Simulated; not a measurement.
## A ladder of settings on wurtzite SiC, size series (36 atoms)

One fixed geometry of wurtzite SiC, size series (36 atoms) is solved on a ladder of settings. A setting counts as converged where the r.m.s. difference of forces stays under 1 % of the r.m.s. force.

Method: Kohn-Sham DFT, PBE, PAW (set soft_2), plane waves.

## 1. Set-up

The structure is hexagonal, space group P6_3mc (No. 186). The conventional cell has a = 3.076 Å, b = 3.076 Å, c = 5.048 Å, α = 90.00°, β = 90.00°, γ = 120.00°. Nearest to Si lie 4 C at 1.88 to 1.89 Å. Nearest to C lie 4 Si at 1.88 to 1.89 Å. Wurtzite SiC (a = 3.076 Å, c = 5.048 Å), 3 x 3 x 1 conventional cells; ideal positions. Farther neighbours are not listed.

Before any run, some limits are plain. The cell is under 6 Å thick along one periodic direction, so every atom has periodic images of itself close by, which move with it.

## 2. Plane-wave single point

This run is the reference for what follows, at a cutoff of 420 eV.

input.yaml reads:

```yaml
crystal:
  lattice:
    - [9.228, 0.0, 0.0]
    - [-4.614, 7.99168, 0.0]
    - [0.0, 0.0, 5.048]
  atoms:
    - { symbol: Si, position: [0.0, 0.0, 0.0] }
    - { symbol: C, position: [0.11111, 0.22222, 0.125] }
    - { symbol: Si, position: [0.11111, 0.22222, 0.5] }
    - { symbol: C, position: [0.0, 0.0, 0.625] }
    - { symbol: Si, position: [0.0, 0.33333, 0.0] }
    - { symbol: C, position: [0.11111, 0.55556, 0.125] }
    - { symbol: Si, position: [0.11111, 0.55556, 0.5] }
    - { symbol: C, position: [0.0, 0.33333, 0.625] }
    - { symbol: Si, position: [0.0, 0.66667, 0.0] }
    - { symbol: C, position: [0.11111, 0.88889, 0.125] }
    - { symbol: Si, position: [0.11111, 0.88889, 0.5] }
    - { symbol: C, position: [0.0, 0.66667, 0.625] }
    - { symbol: Si, position: [0.33333, 0.0, 0.0] }
    - { symbol: C, position: [0.44444, 0.22222, 0.125] }
    - { symbol: Si, position: [0.44444, 0.22222, 0.5] }
    - { symbol: C, position: [0.33333, 0.0, 0.625] }
    - { symbol: Si, position: [0.33333, 0.33333, 0.0] }
    - { symbol: C, position: [0.44444, 0.55556, 0.125] }
    - { symbol: Si, position: [0.44444, 0.55556, 0.5] }
    - { symbol: C, position: [0.33333, 0.33333, 0.625] }
    - { symbol: Si, position: [0.33333, 0.66667, 0.0] }
    - { symbol: C, position: [0.44444, 0.88889, 0.125] }
    - { symbol: Si, position: [0.44444, 0.88889, 0.5] }
    - { symbol: C, position: [0.33333, 0.66667, 0.625] }
    - { symbol: Si, position: [0.66667, 0.0, 0.0] }
    - { symbol: C, position: [0.77778, 0.22222, 0.125] }
    - { symbol: Si, position: [0.77778, 0.22222, 0.5] }
    - { symbol: C, position: [0.66667, 0.0, 0.625] }
    - { symbol: Si, position: [0.66667, 0.33333, 0.0] }
    - { symbol: C, position: [0.77778, 0.55556, 0.125] }
    - { symbol: Si, position: [0.77778, 0.55556, 0.5] }
    - { symbol: C, position: [0.66667, 0.33333, 0.625] }
    - { symbol: Si, position: [0.66667, 0.66667, 0.0] }
    - { symbol: C, position: [0.77778, 0.88889, 0.125] }
    - { symbol: Si, position: [0.77778, 0.88889, 0.5] }
    - { symbol: C, position: [0.66667, 0.66667, 0.625] }
kpoints:
  mp_grid: { grid: [1, 1, 2] }
hamiltonian:
  xc: pbe
scf:
  occupations: { method: fixed }
output:
  forces: true
  stress: true
  populations: true
  dos:
    method: { smearing: { sigma: 0.15 } }
    de: 0.1
    projected: { site_lists: { C: [C], Si: [Si] } }
  eigenvalues: true
  bader: true
  write_density: true
  write_potential: true
  volumetric_format: npy
```

Command:

```
$ dft run input.yaml --threads 4 --pin off --max-ram 8192MiB --backend cpu --events-out ev --progress --plain --runs-dir out
```

Numbers of over 12 decimals in the logs are rounded to 6 here.

The log of the run:

```text
Warning: the atoms were moved onto the symmetric positions of the space group found under crystal.symmetry.tolerance 1.0e-5 (fractional; no operation is sought that the atoms, as they stand in a round, miss by more than twice it, and no atom is moved by as much as it), and the run uses the moved positions. [...]
Engine: dft, aarch64-unknown-linux-gnu
Pseudopotentials: kind: paw
Pseudopotential: Si, paw, valence charge 4, recommended cutoff 420 eV (normal), Si.paw
Pseudopotential: C, paw, valence charge 4, recommended cutoff 420 eV (normal), C.paw
[... 5 lines on functional and potentials left out ...]
Crystal: 36 atoms, lattice volume = 372.276 Å³
Basis set: ecut = 420 eV, 7241 PW (Γ), exchange–correlation on 128×128×72 points (8 copies of the dense FFT grid, shifted against one another)
Bands: 108, of which v1, the nominal top of the filled ones, is band 72 counted from 1 (71 counted from 0)
Symmetry: 108 space group operations
Space group: P63mc (ITA 186), of the structure as read, at distance tolerance 7.2e-5 Å
k-points: 2
[... 5 lines on functional and potentials left out ...]
Initial density: superposition of atomic densities (neutral atoms: chi_scale 0, normalization atom), corrected by the library's trained network
Initial wavefunctions: pseudopotential atomic-orbital guess
Functional: x = pbe(κ = 0.804, μ = 0.219515), c = pbe(β = 0.066725)
SCF iter   1: F=—  HF=-15964.178699 eV  |F-HF|=—  |Δ(HF+E_count)|=         —  Δρ=6.09e-3  dr2=9.18e-2  ethr=1.77e-3  ⟨swp⟩=4.5  Hψ=822  notcnv=0  defer=58
preconditioner: auto → Resta (q_TF=auto, 2.329 Å⁻¹)  ε∞=4.9  [insulator: Δε(μ)=2.224 eV  Ē_g=11.703 eV  n_scr=68 (ndim 8)  ℏωp=23.1 eV  f_vac=0.000  ε∞_Penn≈4.9]
SCF iter   2: F=—  HF=-15964.163275 eV  |F-HF|=—  |Δ(HF+E_count)|=   1.54e-2  Δρ=3.05e-3  dr2=1.83e-2  ethr=6.38e-5  ⟨swp⟩=2.0  Hψ=328  notcnv=0  defer=58
SCF iter   3: F=—  HF=-15964.162609 eV  |F-HF|=—  |Δ(HF+E_count)|=   6.66e-4  Δρ=6.99e-4  dr2=1.24e-3  ethr=1.27e-5  ⟨swp⟩=3.0  Hψ=282  notcnv=0  defer=58
SCF iter   4: F=—  HF=-15964.162837 eV  |F-HF|=—  |Δ(HF+E_count)|=   2.28e-4  Δρ=1.06e-4  dr2=3.27e-5  ethr=8.58e-7  ⟨swp⟩=2.0  Hψ=308  notcnv=0  defer=52
SCF iter   5: F=—  HF=-15964.163328 eV  |F-HF|=—  |Δ(HF+E_count)|=   4.92e-4  Δρ=1.16e-5  dr2=4.42e-7  ethr=2.27e-8  ⟨swp⟩=2.0  Hψ=277  notcnv=0  defer=52
SCF iter   6: F=-15964.163329 eV  HF=-15964.163329 eV  |F-HF|=8.90e-9  |Δ(HF+E_count)|=   5.39e-7  Δρ=2.07e-6  dr2=1.36e-8  ethr=6.94e-11  ⟨swp⟩=18.0  Hψ=1787  notcnv=0
SCF 1 converged in 6 iterations: F = -15964.163329 eV  dr2 = 1.36e-8
  greatest PAW one-centre occupation: 0.637 electrons in one spin orbital (limit 2), on the C atom at site 35 (counted from 0), in its partial waves of l = 0
SCF converged after 6 iterations
Free energy (F): -15964.163329 eV
Harris-Foulkes:  -15964.163329 eV  (|F-HF|=8.90e-9)
Internal energy: -15964.163329 eV  (E = F + TS)
E sigma→0 (E₀):  -15964.163329 eV
Fermi energy:    9.731772 eV
--- Per-component energies (eV) ---
  E_band       = 531.009057
  E_kinetic    = 2461.871813
  E_local      = -1909.744875  (includes V_loc(G=0)·N_el)
  E_nonlocal   = 928.745520
  E_hartree    = 594.423233
  E_xc         = -1900.143311
  E_vxc        = -1970.275754  (∫ρ·V_xc dr)
  E_paw        = -11019.679349  (= ΣΔE_a)
  E_vpaw       = -168.435327  (= ΣTr[D̂ρ^β])
  E_aug_tail   = 0.000245  (compensation charges beyond the density's cutoff)
  E_ewald      = -5119.636604
  E_smearing   = -0.000000  (= −TS)
  E_closure    = -0.000000  (closes the sum)
  Σ components = -15964.163329   (vs F -15964.163329, Δ=0.00e0)
--- Forces (eV/Å), atoms counted from 1 ---
  atom   1  Si    -0.00000000     0.00000000     0.23432154
  atom   2  C     -0.00000000    -0.00000000    -0.23431351
  atom   3  Si     0.00000000     0.00000000     0.23432154
  atom   4  C     -0.00000000    -0.00000000    -0.23431351
  atom   5  Si    -0.00000000     0.00000000     0.23432154
  atom   6  C     -0.00000000    -0.00000000    -0.23431351
  atom   7  Si     0.00000000     0.00000000     0.23432154
  atom   8  C     -0.00000000    -0.00000000    -0.23431351
  atom   9  Si    -0.00000000     0.00000000     0.23432154
  atom  10  C      0.00000000    -0.00000000    -0.23431351
  atom  11  Si     0.00000000     0.00000000     0.23432154
  atom  12  C     -0.00000000    -0.00000000    -0.23431351
  atom  13  Si    -0.00000000     0.00000000     0.23432154
  atom  14  C      0.00000000    -0.00000000    -0.23431351
[...]
atom  35  Si     0.00000000     0.00000000     0.23432154
  atom  36  C     -0.00000000    -0.00000000    -0.23431351
  max |Σ_I F_I| component: 1.45e-4 eV/Å
--- Stress (GPa, compression-positive) ---
        5.224239       0.000000       0.000000
        0.000000       5.224239       0.000000
        0.000000       0.000000       2.241340
  P = ⅓ Tr σ = 4.2299 GPa (42.299 kbar)
--- Band table (eV) ---
  k-point 0: bands = ["-5.8895", "-4.0367", "-4.0367", "-4.0367", [... 92 levels ...], "17.0725", "17.0725", "17.0725", "17.0725", "17.0725", "17.0725", "17.4072", "17.8661", "17.8661", "18.1893", "18.1893", "18.1893"]
  k-point 1: bands = ["-4.6909", "-4.6909", "-2.9191", "-2.9191", [... 92 levels ...], "16.0672", "16.0672", "16.0672", "16.0672", "16.0672", "16.0672", "16.0672", "16.0672", "16.0672", "16.0672", "16.9981", "16.9981"]
--- Löwdin populations: 36 sites ---
  site symbol       q [e]
     0     Si      2.9041
     1      C      5.0156
     2     Si      2.9041
[...]
35      C      5.0156
  spilling = 0.010044 (of n_electrons = 144.000000)
--- Bader charges: 36 sites ---
  site symbol  charge [e]  shift [e]
     0     Si      2.8095     0.0148
     1      C     -2.8095     0.0148
     2     Si      2.8095     0.0148
[...]
35      C     -2.8095     0.0148
  estimated error of the sums over rays = 5.6e-4 e
```

The job ended after 95 s (4 threads of Arm Neoverse V1, shared host; peak memory 0.73 GiB; 6.3 min of CPU time).

The column dr2 measures how far the density is from self-consistency, as an energy; F and HF (Harris–Foulkes) agree once it is small.

The program notes that positions were snapped to a detected symmetry.

Numbers from this run:

| Quantity | Value |
| --- | --- |
| free energy | -15964.1633 eV |
| free energy per atom | -443.4490 eV/atom |
| SCF cycles | 6 |
| pressure | 4.23 GPa |
| r.m.s. force component | 0.1353 eV/Å |
| longest force | 0.2343 eV/Å |
| Fermi energy | 9.732 eV |
| gap (highest filled to lowest empty level) | 2.178 eV |
| spilling of the projection | 0.01004 |

The r.m.s. force component of 0.14 eV/Å and the pressure of 4.2 GPa set the scale for the differences below.

## 3. Cutoff 300 eV

The basis is cut, and this run measures the price in accuracy. It goes from 420 to 300 eV.

input.yaml, the sections that differ from step 2:

```yaml
output:
  forces: true
  stress: true
  populations: true
  dos:
    method: { smearing: { sigma: 0.08 } }
    de: 0.1
    projected: { site_lists: { C: [C], Si: [Si] } }
  eigenvalues: true
basis:
  ecutwfc: "300 eV"
# crystal, kpoints, hamiltonian, scf: as in step 2
```

The log of the run:

```text
[...]
Warning: basis.ecutwfc = 300 eV is below the records' recommended 420 eV, and the density's cutoff is lower with it unless basis.ecutrho_ratio is high enough to keep the records' density cutoff: compare with a run at a higher cutoff
[...]
Crystal: 36 atoms, lattice volume = 372.276 Å³
Basis set: ecut = 300 eV, 4413 PW (Γ), exchange–correlation on 108×108×60 points (8 copies of the dense FFT grid, shifted against one another)
Bands: 108, of which v1, the nominal top of the filled ones, is band 72 counted from 1 (71 counted from 0)
Symmetry: 108 space group operations
[...]
k-points: 2
[...]
SCF iter   1: F=—  HF=-15961.625678 eV  |F-HF|=—  |Δ(HF+E_count)|=         —  Δρ=7.75e-3  dr2=7.06e-2  ethr=1.77e-3  ⟨swp⟩=4.0  Hψ=815  notcnv=0  defer=58
[...]
SCF iter   6: F=-15961.654601 eV  HF=-15961.654601 eV  |F-HF|=5.02e-8  |Δ(HF+E_count)|=   6.24e-7  Δρ=4.84e-6  dr2=5.78e-8  ethr=6.94e-11  ⟨swp⟩=13.5  Hψ=1377  notcnv=0
SCF 1 converged in 6 iterations: F = -15961.654601 eV  dr2 = 5.78e-8
[...]
SCF converged after 6 iterations
Free energy (F): -15961.654601 eV
[...]
Internal energy: -15961.654601 eV  (E = F + TS)
E sigma→0 (E₀):  -15961.654601 eV
Fermi energy:    9.736185 eV
[...]
--- Forces (eV/Å), atoms counted from 1 ---
  atom   1  Si    -0.00000000     0.00000000     0.23567349
  atom   2  C      0.00000000    -0.00000000    -0.23568093
  atom   3  Si     0.00000000     0.00000000     0.23567349
  atom   4  C     -0.00000000    -0.00000000    -0.23568093
  atom   5  Si    -0.00000000     0.00000000     0.23567349
  atom   6  C      0.00000000    -0.00000000    -0.23568093
  atom   7  Si     0.00000000     0.00000000     0.23567349
  atom   8  C     -0.00000000    -0.00000000    -0.23568093
  atom   9  Si    -0.00000000     0.00000000     0.23567349
  atom  10  C      0.00000000    -0.00000000    -0.23568093
  atom  11  Si     0.00000000     0.00000000     0.23567349
  atom  12  C     -0.00000000    -0.00000000    -0.23568093
  atom  13  Si    -0.00000000     0.00000000     0.23567349
  atom  14  C      0.00000000    -0.00000000    -0.23568093
[...]
atom  35  Si     0.00000000     0.00000000     0.23567349
  atom  36  C     -0.00000000    -0.00000000    -0.23568093
  max |Σ_I F_I| component: 1.34e-4 eV/Å
--- Stress (GPa, compression-positive) ---
        5.488333       0.000000       0.000000
       -0.000000       5.488333       0.000000
        0.000000       0.000000       2.501878
  P = ⅓ Tr σ = 4.4928 GPa (44.928 kbar)
--- Band table (eV) ---
[...]
--- Löwdin populations: 36 sites ---
  site symbol       q [e]
     0     Si      2.9030
     1      C      5.0178
     2     Si      2.9030
[...]
35      C      5.0178
  spilling = 0.009904 (of n_electrons = 144.000000)
```

The job ended after 1.5 s (4 threads; peak memory 0.54 GiB; 5.4 s of CPU time).

The program notes that the cutoff lies under the one recommended for these potentials.

Forces differ from the reference by 0.79 meV/Å r.m.s., 0.58 % of their size, within a tolerance of 1 %; the energy by +70 meV/atom, the pressure by +0.26 GPa and the gap by +0.01 eV. The setting is coarser than the default on purpose.

## 4. Γ point alone

Γ alone is the cheapest sampling; it is sound only if the cell is large enough.

Changes to input.yaml since step 3:

```diff
@@ -8,3 +8,3 @@
 kpoints:
-  mp_grid: { grid: [1, 1, 2] }
+  mp_grid: { grid: [1, 1, 1] }
 hamiltonian:
@@ -22,3 +22 @@
   eigenvalues: true
-basis:
-  ecutwfc: "300 eV"
```

The log of the run:

```text
[...]
Crystal: 36 atoms, lattice volume = 372.276 Å³
Basis set: ecut = 420 eV, 7241 PW (Γ), exchange–correlation on 128×128×72 points (8 copies of the dense FFT grid, shifted against one another)
Bands: 108, of which v1, the nominal top of the filled ones, is band 72 counted from 1 (71 counted from 0)
Symmetry: 108 space group operations
[...]
k-points: 1
[...]
SCF iter   1: F=—  HF=-15967.777205 eV  |F-HF|=—  |Δ(HF+E_count)|=         —  Δρ=8.82e-3  dr2=1.29e-1  ethr=1.77e-3  ⟨swp⟩=5.0  Hψ=411  notcnv=0  defer=34
[...]
SCF iter   7: F=-15967.763566 eV  HF=-15967.763566 eV  |F-HF|=1.49e-9  |Δ(HF+E_count)|=   1.57e-7  Δρ=1.33e-6  dr2=3.38e-9  ethr=6.94e-11  ⟨swp⟩=15.0  Hψ=739  notcnv=0
SCF 1 converged in 7 iterations: F = -15967.763566 eV  dr2 = 3.38e-9
[...]
SCF converged after 7 iterations
Free energy (F): -15967.763566 eV
[...]
Internal energy: -15967.763566 eV  (E = F + TS)
E sigma→0 (E₀):  -15967.763566 eV
Fermi energy:    9.728949 eV
[...]
--- Forces (eV/Å), atoms counted from 1 ---
  atom   1  Si    -0.00000000     0.00000000     0.65572919
  atom   2  C      0.00000000    -0.00000000    -0.65573431
  atom   3  Si     0.00000000     0.00000000     0.65572919
  atom   4  C     -0.00000000    -0.00000000    -0.65573431
  atom   5  Si    -0.00000000     0.00000000     0.65572919
  atom   6  C      0.00000000    -0.00000000    -0.65573431
  atom   7  Si    -0.00000000     0.00000000     0.65572919
  atom   8  C     -0.00000000    -0.00000000    -0.65573431
  atom   9  Si    -0.00000000     0.00000000     0.65572919
  atom  10  C      0.00000000    -0.00000000    -0.65573431
  atom  11  Si     0.00000000     0.00000000     0.65572919
  atom  12  C     -0.00000000    -0.00000000    -0.65573431
  atom  13  Si    -0.00000000     0.00000000     0.65572919
  atom  14  C      0.00000000    -0.00000000    -0.65573431
[...]
atom  35  Si     0.00000000     0.00000000     0.65572919
  atom  36  C     -0.00000000    -0.00000000    -0.65573431
  max |Σ_I F_I| component: 9.20e-5 eV/Å
--- Stress (GPa, compression-positive) ---
       10.837507      -0.000000       0.000000
        0.000000      10.837507       0.000000
        0.000000       0.000000      -9.378626
  P = ⅓ Tr σ = 4.0988 GPa (40.988 kbar)
--- Band table (eV) ---
[...]
--- Löwdin populations: 36 sites ---
  site symbol       q [e]
     0     Si      2.9112
     1      C      5.0070
     2     Si      2.9112
[...]
35      C      5.0070
  spilling = 0.010218 (of n_electrons = 144.000000)
```

Run time: 1.4 s. Hardware: 4 threads; peak memory 0.43 GiB; 4.7 s of CPU time.

Forces differ from the reference by 243 meV/Å r.m.s., 180 % of their size, far over a tolerance of 1 %; the energy by -100 meV/atom and the pressure by -0.13 GPa. The setting is coarser than the default on purpose.

## 5. Cutoff 350 eV

The basis is cut, and this run measures the price in accuracy. It goes from 420 to 350 eV.

input.yaml, the sections that differ from step 4:

```yaml
kpoints:
  mp_grid: { grid: [1, 1, 2] }
output:
  forces: true
  stress: true
  populations: true
  dos:
    method: { smearing: { sigma: 0.1 } }
    de: 0.1
    projected: { site_lists: { C: [C], Si: [Si] } }
  eigenvalues: true
basis:
  ecutwfc: "350 eV"
# crystal, hamiltonian, scf: as in step 4
```

The log of the run:

```text
[...]
Crystal: 36 atoms, lattice volume = 372.276 Å³
Basis set: ecut = 350 eV, 5481 PW (Γ), exchange–correlation on 120×120×64 points (8 copies of the dense FFT grid, shifted against one another)
Bands: 108, of which v1, the nominal top of the filled ones, is band 72 counted from 1 (71 counted from 0)
Symmetry: 108 space group operations
[...]
k-points: 2
[...]
SCF iter   1: F=—  HF=-15963.549415 eV  |F-HF|=—  |Δ(HF+E_count)|=         —  Δρ=6.10e-3  dr2=7.85e-2  ethr=1.77e-3  ⟨swp⟩=4.0  Hψ=817  notcnv=0  defer=58
[...]
SCF iter   5: F=—  HF=-15963.544869 eV  |F-HF|=—  |Δ(HF+E_count)|=   9.80e-4  Δρ=1.34e-5  dr2=5.85e-7  ethr=2.40e-8  ⟨swp⟩=2.0  Hψ=302  notcnv=0  defer=52
SCF iter   6: F=-15963.544869 eV  HF=-15963.544869 eV  |F-HF|=2.50e-8  |Δ(HF+E_count)|=   6.14e-7  Δρ=2.64e-6  dr2=2.27e-8  ethr=6.94e-11  ⟨swp⟩=12.5  Hψ=1281  notcnv=0
SCF 1 converged in 6 iterations: F = -15963.544869 eV  dr2 = 2.27e-8
[...]
SCF converged after 6 iterations
Free energy (F): -15963.544869 eV
[...]
Internal energy: -15963.544869 eV  (E = F + TS)
E sigma→0 (E₀):  -15963.544869 eV
Fermi energy:    9.730819 eV
[...]
Σ components = -15963.544869   (vs F -15963.544869, Δ=0.00e0)
--- Forces (eV/Å), atoms counted from 1 ---
  atom   1  Si     0.00000000     0.00000000     0.23666667
  atom   2  C      0.00000000    -0.00000000    -0.23665201
  atom   3  Si    -0.00000000     0.00000000     0.23666667
  atom   4  C     -0.00000000    -0.00000000    -0.23665201
[...]
atom  36  C     -0.00000000    -0.00000000    -0.23665201
  max |Σ_I F_I| component: 2.64e-4 eV/Å
--- Stress (GPa, compression-positive) ---
        5.084019      -0.000000      -0.000000
       -0.000000       5.084019       0.000000
        0.000000       0.000000       2.163036
  P = ⅓ Tr σ = 4.1104 GPa (41.104 kbar)
--- Band table (eV) ---
[...]
--- Löwdin populations: 36 sites ---
  site symbol       q [e]
     0     Si      2.9033
     1      C      5.0167
     2     Si      2.9033
[...]
35      C      5.0167
  spilling = 0.009997 (of n_electrons = 144.000000)
```

The job ended after 1.8 s (4 threads; peak memory 0.61 GiB).

Forces differ from the reference by 1.4 meV/Å r.m.s., 1.00 % of their size, within a tolerance of 1 %; the energy by +17 meV/atom and the pressure by -0.12 GPa.

(Part 1 of 3 ends here.)

[Logs are printed without paths, hosts, clocks, repeated set-up lines and the standing remarks that a program may print on its own settings, such as how far it seeks lower states.]

[Hosts, paths, dates, database ids (printed as entryN), source tags and the programs' standing remarks are cut or masked in the printed files.]
